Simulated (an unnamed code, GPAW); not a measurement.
## Dielectric function and optical constants of NaCoCl3 (model structure)

Aim: the dielectric function of NaCoCl3 (model structure), and the optical constants that follow from it. The cell was made here by substitution or stacking, whether or not such a phase is known. It was built so: All F replaced by Cl and K replaced by Na in the Pm-3m structure of KCoF3. The cell is first relaxed with the unnamed code.

Program: GPAW 26.7.0. Level of theory: DFT, RPBE, plane-wave PAW (GPAW data sets), scalar-relativistic, RPA, optical limit. Results are calculated unless marked as measured.

**1. Set-up**

Symmetry: Pm-3m, No. 221, cubic system. Conventional cell: a = 4.789 Å, b = 4.789 Å, c = 4.789 Å, α = 90.00°, β = 90.00°, γ = 90.00°. Co has 6 Cl at 2.39 Å nearest. Nearest to Cl lie 2 Co at 2.39 Å and 4 Na at 3.39 Å. Nearest to Na lie 12 Cl at 3.39 Å. All F replaced by Cl and K replaced by Na in the Pm-3m structure of KCoF3. Farther neighbours and most contacts between anions are not listed.

**2. Relaxation**

The structure was built or cut out here, so it is relaxed before any spectrum is computed.

This step: DFT, RPBE, plane-wave PAW, default files, scalar-relativistic, relaxation (unnamed code).

Input file input.yaml:

```yaml
crystal:
  lattice:
    - [4.7891244, 0.0, 0.0]
    - [0.0, 4.7891244, 0.0]
    - [0.0, 0.0, 4.7891244]
  atoms:
    - { symbol: Co, position: [0.5, 0.5, 0.5], spin: 2.0 }
    - { symbol: Cl, position: [0.5, 0.5, 0.0] }
    - { symbol: Cl, position: [0.5, 0.0, 0.5] }
    - { symbol: Cl, position: [0.0, 0.5, 0.5] }
    - { symbol: Na, position: [0.0, 0.0, 0.0] }
magnetization:
  spin_polarized: true
kpoints:
  mp_grid: { grid: [5, 5, 5] }
scf:
  occupations: { method: fermi_dirac, width: 0.05 }
hamiltonian:
  xc: rpbe
output:
  forces: true
  stress: true
relax:
  f_tol: 0.02
  max_steps: 50
  cell: {}
```

Launch:

```
dft run input.yaml --threads 1 --pin off --max-ram 4096MiB --backend cpu --events-out ev --progress --plain --runs-dir out
```

Numbers of over 12 decimals in the logs are rounded to 6 here.

Output:

```text
Engine: dft, aarch64-unknown-linux-gnu
Pseudopotentials: kind: paw
Pseudopotential: Co, paw, valence charge 17, recommended cutoff 420 eV (normal), Co.paw
Pseudopotential: Cl, paw, valence charge 7, recommended cutoff 420 eV (normal), Cl.paw
Pseudopotential: Na, paw, valence charge 9, recommended cutoff 420 eV (normal), Na.paw
Functional definition: RPBE
  parameter kappa = 0.804
  parameter beta = 0.066725
  exchange = rpbe_x(kappa = kappa, mu = beta*pi^2/3)
  correlation = pbe_c(beta = beta)
Crystal: 5 atoms, lattice volume = 109.842 Å³
Basis set: ecut = 420 eV, 2109 PW (Γ), exchange–correlation on 72×72×72 points (8 copies of the dense FFT grid, shifted against one another)
Bands: 30, of which v1, the nominal top of the filled ones, is band 24 counted from 1 (23 counted from 0)
Symmetry: 48 space group operations
Space group: Pm-3m (ITA 221), of the structure as read, at distance tolerance 4.8e-5 Å
Magnetic group: BNS 221.92 (UNI 1594), of the structure as read, at distance tolerance 4.8e-5 Å
k-points: 10 of 125
Non-local potential: Co, projectors of the file, l = 0: 3, l = 1: 2, l = 2: 3, l = 3: 1
Non-local potential: Cl, projectors of the file, l = 0: 2, l = 1: 2, l = 2: 2
Non-local potential: Na, projectors of the file, l = 0: 3, l = 1: 2, l = 2: 1
PAW form: soft (Blöchl's): semilocal exchange-correlation on the pseudo side does not see the compensation charge
PAW frozen core: Co, regenerated for the run's functional, and the local potential with it (the file was generated under x = pbe(κ = 0.804, μ = 0.219515), c = pbe(β = 0.066725))
PAW frozen core: Cl, regenerated for the run's functional, and the local potential with it (the file was generated under x = pbe(κ = 0.804, μ = 0.219515), c = pbe(β = 0.066725))
PAW frozen core: Na, regenerated for the run's functional, and the local potential with it (the file was generated under x = pbe(κ = 0.804, μ = 0.219515), c = pbe(β = 0.066725))
PAW one-centre angular grid: Co, 590 points (default); XC on 64 Gauss nodes
PAW one-centre angular grid: Cl, 110 points (default); XC on 64 Gauss nodes
PAW one-centre angular grid: Na, 110 points (default); XC on 64 Gauss nodes
Initial density: superposition of atomic densities (chi_scale 0.1, normalization cell, long waves kept (reshape's long-wave potential 0.01 eV rms))
Starting moments: Σ|m| = 2 μB on 1 of 5 sites
Initial wavefunctions: pseudopotential atomic-orbital guess
Functional: x = rpbe, c = pbe(β = 0.066725)
SCF iter   1: F=—  HF=-9875.398865 eV  |F-HF|=—  |Δ(HF+E_count)|=         —  Δρ=9.43e-2 (↑7.89e-2 ↓9.43e-2)  dr2=2.68e1  dr2_m=9.48e-2  M=2.046 μB ∫|m|=2.046 μB  β_m=0.30  ethr=3.10e-3  ⟨swp⟩=6.4  Hψ=2620  notcnv=0
Mixer restart at iter 1: flushing history
preconditioner: auto → Kerker (q_TF=auto, 2.368 Å⁻¹)  [metal: Δε(μ)=0.009 eV  Ē_g=9.854 eV  σ=0.050 eV  W_gap=0.04  n_scr=26 (ndim 8)  ℏωp=19.7 eV  f_vac=0.010  D(μ)=11.17/eV (n_scr^D=146)]
spin=Collinear: Kerker preconditioning applied to the charge; magnetization (m = ρ↑ − ρ↓) channel mixes plain (no charge-response kernel on spin).
SCF iter   2: F=—  HF=-9874.816218 eV  |F-HF|=—  |Δ(HF+E_count)|=   5.83e-1  Δρ=2.44e-2 (↑2.44e-2 ↓2.30e-2)  dr2=2.82e0  dr2_m=3.46e-2  M=2.157 μB ∫|m|=2.157 μB  β_m=0.34  ethr=3.10e-3  ⟨swp⟩=3.0  Hψ=1491  notcnv=0  defer=20
SCF iter   3: F=—  HF=-9874.486546 eV  |F-HF|=—  |Δ(HF+E_count)|=   3.30e-1  Δρ=1.75e-2 (↑1.35e-2 ↓1.75e-2)  dr2=9.05e-1  dr2_m=4.20e-2  M=2.165 μB ∫|m|=2.166 μB  β_m=0.58  ethr=3.10e-3  ⟨swp⟩=2.9  Hψ=999  notcnv=0  defer=20
SCF iter   4: F=—  HF=-9874.320750 eV  |F-HF|=—  |Δ(HF+E_count)|=   1.66e-1  Δρ=1.26e-2 (↑7.08e-3 ↓1.26e-2)  dr2=2.24e-1  dr2_m=1.12e-2  M=2.168 μB ∫|m|=2.178 μB  β_m=0.78  ethr=1.93e-3  ⟨swp⟩=3.0  Hψ=1235  notcnv=0  defer=20
SCF iter   5: F=—  HF=-9874.384580 eV  |F-HF|=—  |Δ(HF+E_count)|=         —  Δρ=6.40e-3 (↑1.77e-3 ↓6.40e-3)  dr2=4.67e-2  dr2_m=7.57e-3  M=2.175 μB ∫|m|=2.189 μB  β_m=0.78  ethr=4.77e-4  ⟨swp⟩=2.0  Hψ=978  notcnv=0  defer=21
Mixer restart at iter 5: flushing history
SCF iter   6: F=—  HF=-9874.395095 eV  |F-HF|=—  |Δ(HF+E_count)|=   1.05e-2  Δρ=4.53e-3 (↑4.53e-3 ↓2.57e-3)  dr2=2.87e-2  dr2_m=1.20e-3  M=2.172 μB ∫|m|=2.185 μB  β_m=0.69  ethr=9.93e-5  ⟨swp⟩=2.4  Hψ=1251  notcnv=0  defer=21
SCF iter   7: F=—  HF=-9874.388113 eV  |F-HF|=—  |Δ(HF+E_count)|=   6.98e-3  Δρ=1.93e-3 (↑9.61e-4 ↓1.93e-3)  dr2=7.87e-3  dr2_m=3.33e-4  M=2.174 μB ∫|m|=2.189 μB  β_m=0.69  ethr=6.11e-5  ⟨swp⟩=2.0  Hψ=1250  notcnv=0  defer=21
SCF iter   8: F=—  HF=-9874.388383 eV  |F-HF|=—  |Δ(HF+E_count)|=   2.70e-4  Δρ=5.66e-4 (↑4.20e-4 ↓5.66e-4)  dr2=1.30e-3  dr2_m=4.12e-5  M=2.173 μB ∫|m|=2.188 μB  β_m=0.85  ethr=1.67e-5  ⟨swp⟩=2.2  Hψ=896  notcnv=0  defer=21
SCF iter   9: F=—  HF=-9874.389036 eV  |F-HF|=—  |Δ(HF+E_count)|=   6.53e-4  Δρ=2.28e-4 (↑2.01e-4 ↓2.28e-4)  dr2=2.86e-4  dr2_m=5.48e-6  M=2.173 μB ∫|m|=2.188 μB  β_m=0.79  ethr=2.77e-6  ⟨swp⟩=2.0  Hψ=1080  notcnv=0  defer=21
SCF iter  10: F=—  HF=-9874.389149 eV  |F-HF|=—  |Δ(HF+E_count)|=   1.14e-4  Δρ=1.38e-4 (↑9.76e-5 ↓1.38e-4)  dr2=4.32e-5  dr2_m=6.62e-7  M=2.173 μB ∫|m|=2.188 μB  β_m=0.89  ethr=6.09e-7  ⟨swp⟩=2.0  Hψ=960  notcnv=0  defer=21
SCF iter  11: F=—  HF=-9874.389277 eV  |F-HF|=—  |Δ(HF+E_count)|=   1.28e-4  Δρ=3.33e-5 (↑3.33e-5 ↓2.39e-5)  dr2=2.58e-6  dr2_m=3.20e-8  M=2.173 μB ∫|m|=2.188 μB  β_m=0.95  ethr=9.18e-8  ⟨swp⟩=2.0  Hψ=878  notcnv=0  defer=21
SCF iter  12: F=—  HF=-9874.389280 eV  |F-HF|=—  |Δ(HF+E_count)|=   2.78e-6  Δρ=1.02e-5 (↑9.62e-6 ↓1.02e-5)  dr2=2.93e-7  dr2_m=4.21e-10  M=2.173 μB ∫|m|=2.188 μB  β_m=0.97  ethr=5.49e-9  ⟨swp⟩=2.0  Hψ=1065  notcnv=0  defer=21
SCF iter  13: F=—  HF=-9874.389280 eV  |F-HF|=—  |Δ(HF+E_count)|=   3.52e-7  Δρ=1.97e-6 (↑1.74e-6 ↓1.97e-6)  dr2=1.75e-8  dr2_m=2.58e-10  M=2.173 μB ∫|m|=2.188 μB  β_m=0.99  ethr=6.24e-10  ⟨swp⟩=2.0  Hψ=858  notcnv=0  defer=21
SCF iter  14: F=-9874.389280 eV  HF=-9874.389280 eV  |F-HF|=3.02e-9  |Δ(HF+E_count)|=   7.38e-8  Δρ=6.04e-7 (↑4.09e-7 ↓6.04e-7)  dr2=1.35e-9  dr2_m=3.24e-11  M=2.173 μB ∫|m|=2.188 μB  ethr=3.72e-11  ⟨swp⟩=1.9  Hψ=1688  notcnv=0
SCF 1 converged in 14 iterations: F = -9874.389280 eV  dr2 = 1.35e-9
  greatest PAW one-centre occupation: 1.003 electrons in one spin orbital (limit 2), on the Co atom at site 0 (counted from 0), in its partial waves of l = 1
relax step   1: F+E_penalty+E_count = -9874.38928025 eV  Δ(F+E_penalty+E_count) = +0.000e0 eV  max|allowed force component| = 2.335e-28 eV/Å  Δτ_max = 0.0000 Å  P = +1.808 GPa  Ω = 109.842 Å³  (14 SCF iters, dr2 threshold 1.00e-7 eV, accepted)
[...]
relax step   4: F+E_penalty+E_count = -9874.42571542 eV  Δ(F+E_penalty+E_count) = -7.161e-3 eV  max|allowed force component| = 1.629e-29 eV/Å  Δτ_max = 0.0000 Å  P = +0.788 GPa  Ω = 116.710 Å³  energy of the carried Pulay correction = -1.217e-3 eV  (22 SCF iters, dr2 threshold 1.90e-7 eV, accepted)
[...]
relax step   5: F+E_penalty+E_count = -9874.43299655 eV  Δ(F+E_penalty+E_count) = -7.281e-3 eV  max|allowed force component| = 6.700e-29 eV/Å  Δτ_max = 0.0000 Å  P = -0.108 GPa  Ω = 120.268 Å³  energy of the carried Pulay correction = -1.819e-3 eV  (7 SCF iters, dr2 threshold 5.00e-7 eV, accepted)
[...]
relax step   6: F+E_penalty+E_count = -9874.43320854 eV  Δ(F+E_penalty+E_count) = -2.120e-4 eV  max|allowed force component| = 1.741e-29 eV/Å  Δτ_max = 0.0000 Å  P = +0.008 GPa  Ω = 119.827 Å³  energy of the carried Pulay correction = -1.745e-3 eV  (7 SCF iters, dr2 threshold 2.93e-8 eV, accepted)
Initial wavefunctions: pseudopotential atomic-orbital guess (no wavefunctions were taken with the density)
iter 1 solved again at ethr=3.62e-7 eV; its pass at ethr=3.10e-3 eV (dr2=1.70e-4 eV) is discarded
SCF iter   1: F=—  HF=-9874.400450 eV  |F-HF|=—  |Δ(HF+E_count)|=         —  Δρ=4.07e-4 (↑4.07e-4 ↓3.86e-4)  dr2=5.34e-5  dr2_m=2.54e-5  M=2.969 μB ∫|m|=2.977 μB  β_m=0.65  ethr=3.62e-7  ⟨swp⟩=3.0  Hψ=4216  notcnv=0
preconditioner: auto → none  [metal: Δε(μ)=0.055 eV  Ē_g=10.250 eV  σ=0.050 eV  W_gap=0.25  n_scr=18 (ndim 8)  ℏωp=18.9 eV  f_vac=0.164  D(μ)=9.10/eV (n_scr^D=92)]
SCF iter   2: F=—  HF=-9874.430595 eV  |F-HF|=—  |Δ(HF+E_count)|=   3.01e-2  Δρ=1.52e-4 (↑1.52e-4 ↓1.35e-4)  dr2=2.15e-5  dr2_m=2.84e-6  M=2.969 μB ∫|m|=2.976 μB  β_m=0.49  ethr=1.14e-7  ⟨swp⟩=2.0  Hψ=1116  notcnv=0
SCF iter   3: F=—  HF=-9874.433881 eV  |F-HF|=—  |Δ(HF+E_count)|=   3.29e-3  Δρ=8.64e-5 (↑8.64e-5 ↓7.95e-5)  dr2=3.85e-6  dr2_m=9.17e-7  M=2.969 μB ∫|m|=2.976 μB  β_m=0.62  ethr=4.57e-8  ⟨swp⟩=2.0  Hψ=980  notcnv=0
SCF iter   4: F=—  HF=-9874.435434 eV  |F-HF|=—  |Δ(HF+E_count)|=   1.55e-3  Δρ=4.71e-5 (↑4.20e-5 ↓4.71e-5)  dr2=5.17e-6  dr2_m=7.15e-8  M=2.969 μB ∫|m|=2.976 μB  β_m=0.48  ethr=8.19e-9  ⟨swp⟩=2.0  Hψ=1080  notcnv=0
SCF iter   5: F=—  HF=-9874.435507 eV  |F-HF|=—  |Δ(HF+E_count)|=   7.37e-5  Δρ=1.63e-5 (↑8.63e-6 ↓1.63e-5)  dr2=2.22e-7  dr2_m=1.08e-7  M=2.969 μB ∫|m|=2.976 μB  β_m=0.74  ethr=8.19e-9  ⟨swp⟩=2.1  Hψ=1071  notcnv=0
SCF iter   6: F=—  HF=-9874.435515 eV  |F-HF|=—  |Δ(HF+E_count)|=   7.95e-6  Δρ=1.00e-5 (↑6.87e-6 ↓1.00e-5)  dr2=5.86e-8  dr2_m=6.68e-8  M=2.968 μB ∫|m|=2.976 μB  β_m=0.87  ethr=4.73e-10  ⟨swp⟩=2.0  Hψ=1012  notcnv=0
SCF iter   7: F=—  HF=-9874.435517 eV  |F-HF|=—  |Δ(HF+E_count)|=   1.17e-6  Δρ=3.77e-6 (↑3.77e-6 ↓2.61e-6)  dr2=1.63e-8  dr2_m=3.86e-9  M=2.968 μB ∫|m|=2.976 μB  β_m=0.79  ethr=1.25e-10  ⟨swp⟩=2.0  Hψ=1081  notcnv=0
SCF iter   8: F=—  HF=-9874.435517 eV  |F-HF|=—  |Δ(HF+E_count)|=   7.65e-9  Δρ=6.92e-7 (↑6.92e-7 ↓4.66e-7)  dr2=1.72e-9  dr2_m=1.85e-10  M=2.968 μB ∫|m|=2.976 μB  β_m=0.80  ethr=3.46e-11  ⟨swp⟩=2.0  Hψ=992  notcnv=0
SCF iter   9: F=—  HF=-9874.435220 eV  |F-HF|=—  |Δ(HF+E_count)|=   2.96e-4  Δρ=4.41e-6 (↑4.41e-6 ↓3.92e-6)  dr2=5.41e-8  dr2_m=1.41e-9  M=2.968 μB ∫|m|=2.976 μB  β_m=0.80  ethr=3.67e-12  ⟨swp⟩=4.0  Hψ=1605  notcnv=0
SCF iter  10: F=—  HF=-9874.435220 eV  |F-HF|=—  |Δ(HF+E_count)|=   1.15e-7  Δρ=3.85e-6 (↑3.85e-6 ↓3.39e-6)  dr2=4.43e-8  dr2_m=1.06e-9  M=2.968 μB ∫|m|=2.976 μB  β_m=0.90  ethr=3.67e-12  ⟨swp⟩=2.0  Hψ=1000  notcnv=0
SCF iter  11: F=—  HF=-9874.435220 eV  |F-HF|=—  |Δ(HF+E_count)|=   2.15e-7  Δρ=3.12e-6 (↑3.12e-6 ↓2.74e-6)  dr2=2.80e-8  dr2_m=6.97e-10  M=2.968 μB ∫|m|=2.976 μB  β_m=0.95  ethr=3.67e-12  ⟨swp⟩=2.0  Hψ=1000  notcnv=0
SCF iter  12: F=—  HF=-9874.435221 eV  |F-HF|=—  |Δ(HF+E_count)|=   3.01e-7  Δρ=1.29e-6 (↑1.29e-6 ↓1.13e-6)  dr2=4.82e-9  dr2_m=1.14e-10  M=2.968 μB ∫|m|=2.976 μB  β_m=0.98  ethr=3.67e-12  ⟨swp⟩=2.5  Hψ=1053  notcnv=0
SCF iter  13: F=—  HF=-9874.435221 eV  |F-HF|=—  |Δ(HF+E_count)|=   6.24e-8  Δρ=2.47e-8 (↑2.13e-8 ↓2.47e-8)  dr2=1.54e-12  dr2_m=1.28e-14  M=2.968 μB ∫|m|=2.976 μB  β_m=0.87  ethr=3.67e-12  ⟨swp⟩=2.0  Hψ=1000  notcnv=0
SCF iter  14: F=-9874.435221 eV  HF=-9874.435221 eV  |F-HF|=1.98e-10  |Δ(HF+E_count)|=  2.33e-10  Δρ=8.98e-8 (↑8.13e-8 ↓8.98e-8)  dr2=2.22e-11  dr2_m=1.62e-12  M=2.968 μB ∫|m|=2.976 μB  ethr=1.00e-12  ⟨swp⟩=2.1  Hψ=1868  notcnv=0
SCF 7 converged in 14 iterations: F = -9874.435221 eV  dr2 = 2.22e-11
relax step   7: F+E_penalty+E_count = -9874.43522081 eV  Δ(F+E_penalty+E_count) = -2.012e-3 eV  max|allowed force component| = 2.081e-29 eV/Å  Δτ_max = 0.0000 Å  P = +0.026 GPa  Ω = 119.827 Å³  stress off target by 2.56e-2 GPa  SCF on the basis re-selected at this cell (its energy is not comparable with the rows above)  (14 SCF iters)
basis re-selected at this cell: Δ(F+E_penalty+E_count) = -2.012e-3 eV, ΔP = +0.018 GPa vs the last step (what re-selecting the basis moved, of the pressure what is left beyond the Pulay correction that the steps carried, after the strain that the cell walked since its last selection, with what the two solves' SCF thresholds leave and, on support functions, any second-order correction that the steps lacked; it is no m [...]
SCF converged after 14 iterations
Magnetization: 2.9683 μB (24.9842 up, 22.0158 down)
Absolute magnetization: 2.9758 μB (∫|ρ↑−ρ↓|, with the PAW one-centre terms)
Spin contamination: 0.0090 ħ² per cell (⟨S²⟩ above its minimum at these occupations)
Per-site moments (μB) at R_I (Å): [(2.540376, 1.016824), (0.100724, 1.016824), (0.100724, 1.016824), (0.100724, 1.016824), (0.000700332, 1.438007)]
Free energy (F): -9874.435221 eV
Harris-Foulkes:  -9874.435221 eV  (|F-HF|=1.98e-10)
Internal energy: -9874.368133 eV  (E = F + TS)
E sigma→0 (E₀):  -9874.401677 eV
Entropy (-TS):   -0.067088 eV (-13.418 meV/atom)
Fermi energy:    3.629259 eV
--- Per-component energies (eV) ---
  E_band       = -767.911162
  E_kinetic    = 1045.179930
  E_local      = -6894.157317  (includes V_loc(G=0)·N_el)
  E_nonlocal   = 663.678857
  E_hartree    = 2777.623812
  E_xc         = -516.508973
  E_vxc        = -615.384388  (∫ρ·V_xc dr)
  E_paw        = -3777.683998  (= ΣΔE_a)
  E_vpaw       = -522.476331  (= ΣTr[D̂ρ^β])
  E_aug_tail   = 0.000322  (compensation charges beyond the density's cutoff)
  E_ewald      = -3172.303649
  E_core_change = -0.197118  (= ΣΔE_core)
  E_smearing   = -0.067088  (= −TS)
  E_closure    = 0.000000  (closes the sum)
  Σ components = -9874.435221   (vs F -9874.435221, Δ=0.00e0)
--- Forces (eV/Å), atoms counted from 1 ---
  atom   1  Co     0.00000000     0.00000000     0.00000000
  atom   2  Cl    -0.00000000    -0.00000000     0.00000000
  atom   3  Cl     0.00000000     0.00000000    -0.00000000
  atom   4  Cl     0.00000000    -0.00000000     0.00000000
  atom   5  Na    -0.00000000    -0.00000000    -0.00000000
  max |Σ_I F_I| component: 2.22e-29 eV/Å
--- Stress (GPa, compression-positive) ---
        0.025562      -0.000000      -0.000000
       -0.000000       0.025562      -0.000000
       -0.000000      -0.000000       0.025562
  P = ⅓ Tr σ = 0.0256 GPa (0.256 kbar)
--- Relaxed structure (6 steps of the walk, 6 accepted, 1 SCFs on fresh bases) ---
  F+E_penalty+E_count = -9874.43522081 eV   max|allowed force component| = 2.081e-29 eV/Å   (the final SCF, on the basis selected at the relaxed cell)
  cell:  # Å, volume = 119.8273 Å³
    - [4.930057, 0, 0]
    - [0, 4.930057, 0.0]
    - [0, 0.0, 4.930057]
  atoms:
    - { symbol: Co, position: [0.5, 0.5, 0.5] }
    - { symbol: Cl, position: [0.5, 0.5, 0] }
    - { symbol: Cl, position: [0.5, 0, 0.5] }
    - { symbol: Cl, position: [0, 0.5, 0.5] }
    - { symbol: Na, position: [0, 0, 0] }
```

Run time: 42 s. Hardware: 1 thread of Arm Neoverse V2, shared host; peak memory 0.4 GiB.

The steps of the relaxation:

```tsv
step	energy less that of the first step (eV)	largest force component (eV/Å)	pressure (GPa)	volume (Å³)
1	0.0000	0.0000	1.81	109.84
2	-0.0210	0.0000	0.90	112.41
3	-0.0293	0.0000	0.28	115.05
4	-0.0364	0.0000	0.79	116.71
5	-0.0437	0.0000	-0.11	120.27
6	-0.0439	0.0000	0.01	119.83
7*	-0.0459	0.0000	0.03	119.83
```

Relaxation steps marked * repeat the geometry before them on a plane-wave basis chosen anew for their cell, so energy and pressure can jump there.

The run keeps the 48 symmetry operations that it works with, so distortions that break them were not tested.

```tsv
conventional cell, symmetrised	before	after	change
a (Å)	4.789	4.930	+2.9 %
b (Å)	4.789	4.930	+2.9 %
c (Å)	4.789	4.930	+2.9 %
volume (Å³/atom)	21.97	23.97	+9.1 %
```

Final coordinates:

```
Co Cl Na
1.0
     4.93006    0.00000    0.00000
     0.00000    4.93006    0.00000
     0.00000    0.00000    4.93006
Co Cl Na
1 3 1
Direct
  0.50000 0.50000 0.50000
  0.50000 0.50000 0.00000
  0.50000 0.00000 0.50000
  0.00000 0.50000 0.50000
  0.00000 0.00000 0.00000
```

The relaxation ends with a pressure of 0.03 GPa.

(Part 1 of 3 ends here.)

[Machine, clock and banner lines and Python warnings are left out of the logs.]

[Logs are printed without paths, hosts, clocks, repeated set-up lines and the standing remarks that a program may print on its own settings, such as how far it seeks lower states.]

[Hosts, paths, dates, database ids (printed as entryN), source tags and the programs' standing remarks are cut or masked in the printed files.]
